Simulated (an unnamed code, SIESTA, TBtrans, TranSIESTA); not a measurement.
# two Li(100) faces with their outer planes 3.9 Å apart: electron transport, part 3 of 4

Which level of theory is enough for the transmission of two Li(100) faces with their outer planes 3.9 Å apart? The current runs along the third cell vector; the first and last atoms are layers of the leads.

SIESTA 5.4.2, TranSIESTA 5.4.2, TBtrans 5.4.2 and the unnamed code; PBE, numerical atomic orbitals (DZP), PseudoDojo norm-conserving files converted to PSML; other levels are named step by step (the session's first sound run).

So far, transmission at the Fermi level: step 4 (T(E) at 0 V, case PBE, DZP) 0.523; step 5 (unnamed code, PBE, case plane waves) 0.516. Also open channels of the lead: step 4 1.23.

## Step 6: Self-consistent junction, 0 V, case basis SZ

This step: PBE, numerical atomic orbitals (SZ), PseudoDojo norm-conserving files converted to PSML; open system by non-equilibrium Green functions (TranSIESTA 5.4.2).

Changed here: basis SZ. A smaller basis is cheaper as a rule and a larger one more complete; the conductance shows what that is worth. The electrode was run again at this level first.

DEV.fdf

```
SystemLabel DEV
NumberOfAtoms 12
NumberOfSpecies 1
%block ChemicalSpeciesLabel
  1 3 Li
%endblock ChemicalSpeciesLabel
LatticeConstant 1.0 Ang
%block LatticeVectors
  3.440000 0.000000 0.000000
  0.000000 3.440000 0.000000
  0.000000 0.000000 22.820000
%endblock LatticeVectors
AtomicCoordinatesFormat Ang
%block AtomicCoordinatesAndAtomicSpecies
  0.000000 0.000000 0.860000 1
  1.720000 1.720000 2.580000 1
  0.000000 0.000000 4.300000 1
  1.720000 1.720000 6.020000 1
  0.000000 0.000000 7.740000 1
  1.720000 1.720000 9.460000 1
  0.000000 0.000000 13.360000 1
  1.720000 1.720000 15.080000 1
  0.000000 0.000000 16.800000 1
  1.720000 1.720000 18.520000 1
  0.000000 0.000000 20.240000 1
  1.720000 1.720000 21.960000 1
%endblock AtomicCoordinatesAndAtomicSpecies
XC.Functional GGA
XC.Authors PBE
PAO.BasisSize SZ
PAO.EnergyShift 0.01 Ry
PAO.SplitNorm 0.15
Mesh.Cutoff 300 Ry
ElectronicTemperature 300 K
Spin non-polarized
MaxSCFIterations 200
SCF.MustConverge true
SCF.DM.Tolerance 0.002
SCF.H.Tolerance 0.03 eV
TS.SCF.DM.Tolerance 0.0001
TS.SCF.H.Tolerance 2.205e-04 Ry
SCF.Mixer.Method Pulay
SCF.Mixer.Weight 0.05
SCF.Mixer.History 10
WriteMullikenPop 1
PAO.Polarization.NonPerturbative true
%block kgrid.MonkhorstPack
  8 0 0 0.0
  0 8 0 0.0
  0 0 2 0.0
%endblock kgrid.MonkhorstPack
%block TS.Elecs
  Left
  Right
%endblock TS.Elecs
%block TS.Elec.Left
  HS ELEC.TSHS
  DM-init bulk
  chemical-potential Left
  semi-inf-direction -A3
  electrode-position 1
  bulk true
  Eta 0.0001 eV
  Out-of-core true
  tbt.Out-of-core false
%endblock TS.Elec.Left
%block TS.Elec.Right
  HS ELEC.TSHS
  DM-init bulk
  chemical-potential Right
  semi-inf-direction +A3
  electrode-position end -1
  bulk true
  Eta 0.0001 eV
  Out-of-core true
  tbt.Out-of-core false
%endblock TS.Elec.Right
%block TS.ChemPots
  Left
  Right
%endblock TS.ChemPots
%block TS.ChemPot.Left
  mu V/2
  contour.eq
    begin
      C-Left
      T-Left
    end
%endblock TS.ChemPot.Left
%block TS.Contour.C-Left
  part circle
  from -70.0 eV + V/2 to -10 kT + V/2
  points 40
  method g-legendre
%endblock TS.Contour.C-Left
%block TS.Contour.T-Left
  part tail
  from prev to inf
  points 10
  method g-fermi
%endblock TS.Contour.T-Left
%block TS.ChemPot.Right
  mu -V/2
  contour.eq
    begin
      C-Right
      T-Right
    end
%endblock TS.ChemPot.Right
%block TS.Contour.C-Right
  part circle
  from -70.0 eV - V/2 to -10 kT - V/2
  points 40
  method g-legendre
%endblock TS.Contour.C-Right
%block TS.Contour.T-Right
  part tail
  from prev to inf
  points 10
  method g-fermi
%endblock TS.Contour.T-Right
TS.Elecs.Neglect.Principal true
TS.Contours.Eq.Pole 2.5 eV
%block TS.Contours.nEq
  neq
%endblock TS.Contours.nEq
%block TS.Contour.nEq.neq
  part line
  from -|V|/2 - 5 kT to |V|/2 + 5 kT
  delta 0.02 eV
  method mid-rule
%endblock TS.Contour.nEq.neq
Diag.ParallelOverK true
SaveElectrostaticPotential true
DM.UseSaveDM true
SolutionMethod transiesta
TS.Voltage 0 eV
TS.SCF.dQ.Converge false
TS.Contours.nEq.Eta 0.005 eV
```

On the command line:

```sh
> OMP_NUM_THREADS=1 mpirun -n 4 siesta DEV.fdf > sz.scf0.out
```

The log of the run:

```text
[...]
initatomlists: Number of atoms, orbitals, and projectors:     12    24    96
siesta: k-grid: Number of k-points = 77
ts: Voltage                                         =    0.0000 Volts
Attempting to read DM, EDM from TSDE file... Failed...
Attempting to read DM from file... Failed...
InitMesh: MESH = 36 x 36 x 240 = 311040
[...]
iscf     Eharris(eV)        E_KS(eV)     FreeEng(eV)     dDmax    Ef(eV) dHmax(eV)
[...]
ts-scf:    7    -2471.041226    -2470.883499    -2470.883499  0.002777 -4.995954  0.004927
[...]
ts-scf:    9    -2470.881882    -2470.883029    -2470.883029  0.000019 -4.995954  0.003165
ts-q:    12.357    12.396    -0.377    12.396    -0.377 -0.119E-02
ts-scf:   10    -2470.880924    -2470.881991    -2470.881991  0.000018 -4.995954  0.002151
[...]
SCF Convergence by DM+H criterion
max |DM_out - DM_in|         :     0.0000177212
max |H_out - H_in|      (eV) :     0.0021512958
     Q(TS) - Q(dev)          :    -0.0011895762
SCF cycle converged after 10 iterations
Total charge                  [Q]  :     35.99881
Excess charge                [dQ]  : -1.18958E-03
siesta:         Total =   -2344.795430
siesta:         Fermi =      -4.995954
Job completed
```

The open region is not held to a fixed charge; it ends 0.0012 electron under neutrality, which is small.

## Step 7: Transmission at zero bias, case basis SZ

This step: PBE, numerical atomic orbitals (SZ), PseudoDojo norm-conserving files converted to PSML; open system by non-equilibrium Green functions (TBtrans 5.4.2).

TBT.fdf

```
TS.Voltage 0 eV
%block TBT.k
  14 0 0 0.0
  0 14 0 0.0
  0 0 1 0.0
%endblock TBT.k
%block TBT.Contour.line
  from -1.02 eV to 1.02 eV
  delta 0.04 eV
  method mid-rule
%endblock TBT.Contour.line
TBT.T.Bulk true
TBT.DOS.Gf true
TBT.T.Eig 0
TBT.Elecs.Eta 0.0001 eV
%include DEV.fdf
```

On the command line:

```sh
> OMP_NUM_THREADS=1 mpirun -n 4 tbtrans TBT.fdf > sz.tbt0.out
```

The log of the run:

```text
[set-up: chosen lines alone; mixer, timer, moment and ruler lines and repeats of a warning are left out throughout]
                           *  WELCOME TO TBtrans  *
reinit: Reading from file TBT.fdf
reinit: System Label: DEV
tbt: Number of transport k-points = 100
tbt: Electronic temperature (reference)             =  300.0000 K
tbt: No applied bias
tbt:           >> Electrodes <<
tbt: >> Left
tbt:   Chemical shift                               =    0.000000 eV
tbt:   Electronic temperature                       =  300.000000 K
[...]
Overlap          :  S(8,786)|@R=2 =  0.141E-05
 Right principal cell is extending out with 4 elements:
    Atom 1 connects with atom 4
    Orbital 2 connects with orbital 8
    Hamiltonian value: |H(2,1184)|@R=-2 =  0.505E-03 eV
    Overlap          :  S(2,1184)|@R=-2 =  0.141E-05
Region (4): [A]-device
  [ 5 -- 8 ]
  [ 1 -- 4 ]
  [ 5 -- 8 ]
  [ 9 -- 12 ]
  [ 5 -- 8 ]
Region (2): [TRI] device region
tbt: Estimated file size of DEV.TBT.nc: 544.297 kB
[...]
Currents (ensure entire Fermi function window):
Left -> Right, V [V] / I [A]:  0.00000     V /  0.00000     A
Left -> Right, V [V] / P [W]:  0.00000     V /  0.00000     W
```

One spin. Transmission against energy, zero at the Fermi level:

| energy (eV) | transmission |
| --- | --- |
| -1.000 | 0.287 |
| -0.920 | 0.302 |
| -0.800 | 0.325 |
| -0.720 | 0.341 |
| -0.600 | 0.362 |
| -0.520 | 0.377 |
| -0.440 | 0.390 |
| -0.320 | 0.410 |
| -0.240 | 0.403 |
| -0.160 | 0.435 |
| -0.040 | 0.452 |
| 0.000 | 0.457 |
| 0.040 | 0.462 |
| 0.160 | 0.478 |
| 0.240 | 0.488 |
| 0.320 | 0.498 |
| 0.440 | 0.512 |
| 0.520 | 0.521 |
| 0.600 | 0.530 |
| 0.720 | 0.542 |
| 0.800 | 0.551 |
| 0.920 | 0.562 |
| 1.000 | 0.569 |

The conductance is 0.457 G0, 13 % under that of the case PBE, DZP. By hand: Mott's formula S = −(π²k²T/3e) d ln T/dE has the factor 7.33 µV/K × eV at 300 K; T(−0.05 eV) = 0.4503 and T(+0.05 eV) = 0.4637 give a slope of 0.293 per eV and S ≈ -2.15 µV/K, against -2.17 from the full integral. Per area that is a resistance of 0.00334 Ω µm², or 2.04 fΩ m² once the contact resistance of the lead's 1.175 channels (thermal mean) is taken off.

## Step 8: Self-consistent junction, 0 V

This step: PBE, numerical atomic orbitals (TZP), PseudoDojo norm-conserving files converted to PSML; open system by non-equilibrium Green functions (TranSIESTA 5.4.2).

Changed here: basis TZP, energy shift 0.002 Ry. A smaller basis is cheaper as a rule and a larger one more complete; the conductance shows what that is worth. The electrode was run again at this level first.

Changes to DEV.fdf since step 6:

```diff
@@ -29,4 +29,4 @@
 XC.Authors PBE
-PAO.BasisSize SZ
-PAO.EnergyShift 0.01 Ry
+PAO.BasisSize TZP
+PAO.EnergyShift 0.002 Ry
 PAO.SplitNorm 0.15
```

On the command line:

```sh
> OMP_NUM_THREADS=1 mpirun -n 4 siesta DEV.fdf > long.scf0.out
```

The log of the run:

```text
[set-up: chosen lines alone; mixer, timer, moment and ruler lines and repeats of a warning are left out throughout]
                           *  WELCOME TO SIESTA  *
reinit: Reading from file DEV.fdf
reinit: System Label: DEV
Semicore shell(s) with  2 electrons included in the valence for Li
# WARNING: This information might be incomplete!
siesta: System type = bulk
initatomlists: Number of atoms, orbitals, and projectors:     12    84    96
redata: Spin configuration                          = none
redata: Mesh Cutoff                                 =   300.0000 Ry
redata: Max. number of SCF Iter                     =      200
Total number of electrons:    36.000000
siesta: k-grid: Number of k-points = 77
Electrode: Left has very few k-points in the semi-infinite direction, at least 20 is recommended.
ts: Voltage                                         =    0.0000 Volts
ts: Electronic temperature                          =  300.000000 K
ts: Solution method                                 =    BTD
ts:           >> Electrodes <<
ts: >> Left
ts:   Semi-infinite direction for electrode         = negative wrt. E3
ts:   Chemical shift                                =    0.000000 eV
ts:   Electronic temperature                        =  300.000000 K
ts:   Bulk H, S in electrode region                 =    T
ts: >> Right
ts:   Semi-infinite direction for electrode         = positive wrt. E3
ts:   Chemical shift                                =    0.000000 eV
ts:   Electronic temperature                        =  300.000000 K
ts:   Bulk H, S in electrode region                 =    T
ts:            >> Residual contour <<
ts:    Number of poles                              =   16
ts:          >> Equilibrium contour <<
 Left principal cell is extending out with 692 elements:
    Atom 4 connects with atom 1
    Orbital 27 connects with orbital 6
    Hamiltonian value: |H(27,2974)|@R=2 =  0.133     eV
    Overlap          :  S(27,2974)|@R=2 = -0.617E-02
 Right principal cell is extending out with 692 elements:
    Atom 1 connects with atom 4
    Orbital 6 connects with orbital 27
    Hamiltonian value: |H(6,5487)|@R=-2 =  0.133     eV
    Overlap          :  S(6,5487)|@R=-2 = -0.617E-02
Attempting to read DM, EDM from TSDE file... Failed...
Attempting to read DM from file... Failed...
transiesta: Initialization run using siesta
InitMesh: MESH = 36 x 36 x 240 = 311040
InitMesh: Mesh cutoff (required, used) =   300.000   302.684 Ry
[...]
iscf     Eharris(eV)        E_KS(eV)     FreeEng(eV)     dDmax    Ef(eV) dHmax(eV)
   scf:    1    -2275.578438    -2336.038498    -2336.050832  0.914800 -6.902498 41.039088
   scf:    2    -2301.901863    -2340.240518    -2340.252568  0.424875 -7.728182 34.001986
   scf:    3    -2351.685689    -2350.274712    -2350.285711  0.184140 -7.215647  4.180016
   scf:    4    -2351.100786    -2351.062553    -2351.072947  0.076002 -7.091417  3.300000
   scf:    5    -2346.212023    -2349.781926    -2349.788248  0.150844 -7.089692 12.812804
[... further lines left out ...]
ts-scf:  198    -1339.694093      873.625434      873.625434159.572120 -7.164391600.511787
ts-q:    45.963    11.228    -9.823    11.228   -47.127 -0.238E+02
ts-scf:  199     6123.911489     3277.458850     3277.458850329.278603 -7.164391775.992153
ts-q:    45.517    11.228   -19.171    11.228   -42.534 -0.290E+02
ts-scf:  200     1420.541829     1284.083255     1284.083255439.076806 -7.164391640.530502
SCF_NOT_CONV: SCF did not converge in maximum number of steps (required).
[...]
Stopping Program from Node:    0
```

No converged result was reached; the numbers in the log don't describe the system.

The cycle did not settle within its cap; gentler mixing or a higher electronic temperature are the usual first tries.

## Step 9: Self-consistent junction, 0 V, case basis TZP

Changed here: basis TZP. A smaller basis is cheaper as a rule and a larger one more complete; the conductance shows what that is worth. The electrode was run again at this level first.

Changes to DEV.fdf since step 8:

```diff
@@ -30,3 +30,3 @@
 PAO.BasisSize TZP
-PAO.EnergyShift 0.002 Ry
+PAO.EnergyShift 0.01 Ry
 PAO.SplitNorm 0.15
```

On the command line:

```sh
> OMP_NUM_THREADS=1 mpirun -n 4 siesta DEV.fdf > tzp.scf0.out
```

The log of the run:

```text
[...]
initatomlists: Number of atoms, orbitals, and projectors:     12    84    96
siesta: k-grid: Number of k-points = 77
ts: Voltage                                         =    0.0000 Volts
Attempting to read DM, EDM from TSDE file... Failed...
Attempting to read DM from file... Failed...
InitMesh: MESH = 36 x 36 x 240 = 311040
[...]
iscf     Eharris(eV)        E_KS(eV)     FreeEng(eV)     dDmax    Ef(eV) dHmax(eV)
[...]
ts-scf:   13    -2470.842865    -2470.835671    -2470.835671  0.000141 -6.082101  0.002183
[...]
ts-scf:   15    -2470.839221    -2470.834792    -2470.834792  0.000095 -6.082101  0.003898
ts-q:    11.332    11.280     0.692    11.280     0.692 -0.346E-02
ts-scf:   16    -2470.841150    -2470.837912    -2470.837912  0.000063 -6.082101  0.000030
[...]
SCF Convergence by DM+H criterion
max |DM_out - DM_in|         :     0.0000630315
max |H_out - H_in|      (eV) :     0.0000299153
     Q(TS) - Q(dev)          :    -0.0034565098
SCF cycle converged after 16 iterations
Total charge                  [Q]  :     35.99654
Excess charge                [dQ]  : -3.45651E-03
siesta:         Total =   -2349.619999
siesta:         Fermi =      -6.082101
Job completed
```

The open region is not held to a fixed charge; it ends 0.0035 electron under neutrality, which is small.

## Step 10: T(E) at 0 V, case basis TZP

This step: PBE, numerical atomic orbitals (TZP), PseudoDojo norm-conserving files converted to PSML; open system by non-equilibrium Green functions (TBtrans 5.4.2).

TBT.fdf is that of step 7.

On the command line:

```sh
> OMP_NUM_THREADS=1 mpirun -n 4 tbtrans TBT.fdf > tzp.tbt0.out
```

The log of the run:

```text
[set-up: chosen lines alone; mixer, timer, moment and ruler lines and repeats of a warning are left out throughout]
                           *  WELCOME TO TBtrans  *
reinit: Reading from file TBT.fdf
reinit: System Label: DEV
tbt: Number of transport k-points = 100
tbt: Electronic temperature (reference)             =  300.0000 K
tbt: No applied bias
tbt:           >> Electrodes <<
tbt: >> Left
tbt:   Chemical shift                               =    0.000000 eV
tbt:   Electronic temperature                       =  300.000000 K
[...]
Overlap          :  S(27,2778)|@R=2 = -0.655E-05
 Right principal cell is extending out with 64 elements:
    Atom 1 connects with atom 4
    Orbital 6 connects with orbital 27
    Hamiltonian value: |H(6,4143)|@R=-2 =  0.223E-02 eV
    Overlap          :  S(6,4143)|@R=-2 = -0.655E-05
Region (4): [A]-device
  [ 5 -- 8 ]
  [ 1 -- 4 ]
  [ 5 -- 8 ]
  [ 9 -- 12 ]
  [ 5 -- 8 ]
Region (2): [TRI] device region
tbt: Estimated file size of DEV.TBT.nc: 1.699 MB
[...]
Currents (ensure entire Fermi function window):
Left -> Right, V [V] / I [A]:  0.00000     V /  0.00000     A
Left -> Right, V [V] / P [W]:  0.00000     V /  0.00000     W
```

One spin. Transmission against energy, zero at the Fermi level:

| energy (eV) | transmission |
| --- | --- |
| -1.000 | 0.265 |
| -0.920 | 0.288 |
| -0.880 | 0.297 |
| -0.800 | 0.316 |
| -0.720 | 0.336 |
| -0.640 | 0.354 |
| -0.600 | 0.366 |
| -0.520 | 0.386 |
| -0.440 | 0.405 |
| -0.360 | 0.425 |
| -0.320 | 0.434 |
| -0.240 | 0.456 |
| -0.160 | 0.477 |
| -0.120 | 0.488 |
| -0.040 | 0.510 |
| 0.000 | 0.520 |
| 0.040 | 0.532 |
| 0.120 | 0.554 |
| 0.160 | 0.565 |
| 0.240 | 0.588 |
| 0.320 | 0.610 |
| 0.360 | 0.622 |
| 0.400 | 0.634 |
| 0.440 | 0.629 |
| 0.520 | 0.604 |
| 0.600 | 0.629 |
| 0.640 | 0.635 |
| 0.720 | 0.611 |
| 0.800 | 0.613 |
| 0.880 | 0.596 |
| 0.920 | 0.588 |
| 1.000 | 0.550 |

The conductance is 0.521 G0, 0.51 % under that of the case PBE, DZP. Per area that is a resistance of 0.00293 Ω µm², or 1.69 fΩ m² once the contact resistance of the lead's 1.226 channels (thermal mean) is taken off.

## Step 11: Self-consistent junction, 0 V, case basis SZP

This step: PBE, numerical atomic orbitals (SZP), PseudoDojo norm-conserving files converted to PSML; open system by non-equilibrium Green functions (TranSIESTA 5.4.2).

Changed here: basis SZP. A smaller basis is cheaper as a rule and a larger one more complete; the conductance shows what that is worth. The electrode was run again at this level first.

Changes to DEV.fdf since step 9:

```diff
@@ -29,3 +29,3 @@
 XC.Authors PBE
-PAO.BasisSize TZP
+PAO.BasisSize SZP
 PAO.EnergyShift 0.01 Ry
```

On the command line:

```sh
> OMP_NUM_THREADS=1 mpirun -n 4 siesta DEV.fdf > szp.scf0.out
```

The log of the run:

```text
[...]
initatomlists: Number of atoms, orbitals, and projectors:     12    60    96
siesta: k-grid: Number of k-points = 77
ts: Voltage                                         =    0.0000 Volts
Attempting to read DM, EDM from TSDE file... Failed...
Attempting to read DM from file... Failed...
InitMesh: MESH = 36 x 36 x 240 = 311040
[...]
iscf     Eharris(eV)        E_KS(eV)     FreeEng(eV)     dDmax    Ef(eV) dHmax(eV)
[...]
ts-scf:    7    -2470.608385    -2470.708840    -2470.708840  0.000568 -6.052613  0.090041
[...]
mix: Pulay -- inversion failed, > SVD [rank/size] 6 / 8
ts-q:    11.466    11.396     0.566    11.396     0.566 -0.611E-02
ts-scf:   10    -2470.797968    -2470.798136    -2470.798136  0.000006 -6.052613  0.000303
[...]
SCF Convergence by DM+H criterion
max |DM_out - DM_in|         :     0.0000064154
max |H_out - H_in|      (eV) :     0.0003030485
     Q(TS) - Q(dev)          :    -0.0061069064
SCF cycle converged after 10 iterations
Total charge                  [Q]  :     35.99389
Excess charge                [dQ]  : -6.10691E-03
siesta:         Total =   -2349.257133
siesta:         Fermi =      -6.052613
Job completed
```

The open region is not held to a fixed charge; it ends 0.0061 electron under neutrality, which is small.

(Part 3 of 4 ends here.)

[Logs are printed without paths, hosts, clocks, repeated set-up lines and the standing remarks that a program may print on its own settings, such as how far it seeks lower states.]

[Hosts, paths, dates, database ids (printed as entryN), source tags and the programs' standing remarks are cut or masked in the printed files.]

[The hand estimate by Mott's formula is printed only where it lies within 25 % of the full integral.]
